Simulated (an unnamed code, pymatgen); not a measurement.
**What does SnCl₃ look like in a diffractometer?**

Space group Pm-3m (no. 221), a = 5.1682 Å.

```
site  atom  x    y  z
  1a    Sn  0    0  0
  3d    Cl  0  1/2  0
```

The structure is made up (other elements in a known structure type) and was relaxed with DFT (r2SCAN) in that symmetry; it need not be stable.

Predict the lines for Cu Kα (mean) X-rays, λ = 1.54184 Å, 10° to 100° (all lines), with isotropic B of 0.81 Å² (Sn) and 1.62 Å² (Cl).

```tsv
2θ (°)	d (Å)	I	hkl
17.157	5.1683	100.0	100
24.356	3.6545	22.9	110
29.946	2.9839	0.2	111
34.715	2.5841	33.0	200
38.968	2.3113	44.2	210
42.862	2.1099	10.6	211
49.909	1.8273	19.8	220
53.166	1.7228	19.9	221, 300
56.289	1.6343	4.6	310
59.303	1.5583	0.4	311
62.225	1.4919	6.0	222
65.071	1.4334	7.9	320
67.852	1.3813	5.1	321
73.262	1.2921	2.5	400
75.907	1.2535	9.3	410, 322
78.522	1.2182	2.4	411, 330
81.112	1.1857	0.2	331
83.685	1.1557	6.6	420
86.245	1.1278	6.4	421
88.797	1.1019	1.2	332
93.899	1.0550	4.9	422
96.460	1.0337	3.1	430, 500
99.033	1.0136	2.8	431, 510
```

The strongest lines are 100 at 17.16°, 210 at 38.97° and 200 at 34.72°. These are simulated lines (pymatgen; kinematic powder X-ray diffraction, neutral independent atoms without anomalous dispersion, Lorentz-polarisation factor of an unpolarised beam without monochromator). The library's third form-factor coefficient of Sn was corrected from 2.118 to 2.78.

Intensity goes as |F|² × multiplicity × Lorentz-polarisation factor, with F = Σ f exp(−B s²) × Σ exp 2πi(hx + ky + lz) over the elements, s = sin θ/λ (f in electrons):

| hkl | s (Å⁻¹) | Sn: f·T × phase sum | Cl: f·T × phase sum | abs F | m | LP | I |
| --- | --- | --- | --- | --- | --- | --- | --- |
| 100 | 0.097 | 46.19 × (1.00) | 15.10 × (1.00) | 61.3 | 6 | 86.9 | 100.0 |
| 400 | 0.387 | 27.13 × (1.00) | 6.47 × (3.00) | 46.6 | 6 | 3.8 | 2.5 |
| 210 | 0.216 | 37.91 × (1.00) | 10.68 × (1.00) | 48.6 | 24 | 15.3 | 44.2 |

For 100, |F| is 67 % of what all atoms in phase would give; for 400 it is 100 %.

Predict the lines for neutrons of λ = 1.622 Å, 5° to 90° (all lines), with no thermal factor.

```
2θ (°)   d (Å)      I       hkl
18.056  5.1683   73.7       100
25.643  3.6545    3.4       110
31.542  2.9839   68.2       111
36.582  2.5841   93.8       200
41.083  2.3113   62.2       210
45.210  2.1099    2.4       211
52.698  1.8273   99.4       220
56.167  1.7228   45.8  221, 300
59.501  1.6343    1.5       310
62.724  1.5583   62.9       311
65.856  1.4919   47.2       222
68.913  1.4334   27.2       320
71.909  1.3813    2.3       321
77.758  1.2921   28.6       400
80.631  1.2535   44.9  410, 322
83.480  1.2182    1.5  411, 330
86.314  1.1857   42.6       331
89.138  1.1557  100.0       420
```

The strongest lines are 420 at 89.14°, 220 at 52.70° and 200 at 36.58°. These are simulated lines (pymatgen; kinematic powder neutron diffraction, constant wavelength, bound coherent scattering lengths of natural elements, Lorentz factor 1/(sin² θ cos θ), nuclear scattering alone).

Intensity goes as |F|² × multiplicity × Lorentz factor, with F = Σ b exp(−B s²) × Σ exp 2πi(hx + ky + lz) over the elements, s = sin θ/λ (b in fm):

| hkl | s (Å⁻¹) | Sn: b·T × phase sum | Cl: b·T × phase sum | abs F | m | L | I |
| --- | --- | --- | --- | --- | --- | --- | --- |
| 420 | 0.433 | 6.22 × (1.00) | 9.58 × (3.00) | 35.0 | 24 | 2.9 | 100.0 |
| 200 | 0.193 | 6.22 × (1.00) | 9.58 × (3.00) | 35.0 | 6 | 10.7 | 93.8 |
| 111 | 0.168 | 6.22 × (1.00) | 9.58 × (-3.00) | 22.5 | 8 | 14.1 | 68.2 |

For 420, |F| is 100 % of what all atoms in phase would give; for 111 it is 64 %.

Scattering powers: Sn Z = 50, b = 6.225 fm and Cl Z = 17, b = 9.577 fm.

Measured cost of the runs behind these results (SnCl3), all on 4 threads of Arm Neoverse V1, shared host:

| program | run | level | atoms | k-mesh | cutoff | wall time |
| --- | --- | --- | --- | --- | --- | --- |
| pymatgen | X-ray powder pattern | – | – | – | – | 1.5 s |
| pymatgen | neutron powder pattern | – | – | – | – | 1.5 s |
| unnamed code | cell relaxation | r2SCAN | 4 | 5×5×5 | 500 eV | 7.1 s |

[Logs are printed without paths, hosts, clocks, repeated set-up lines and the standing remarks that a program may print on its own settings, such as how far it seeks lower states.]

[A formula made up here can match a known compound.]
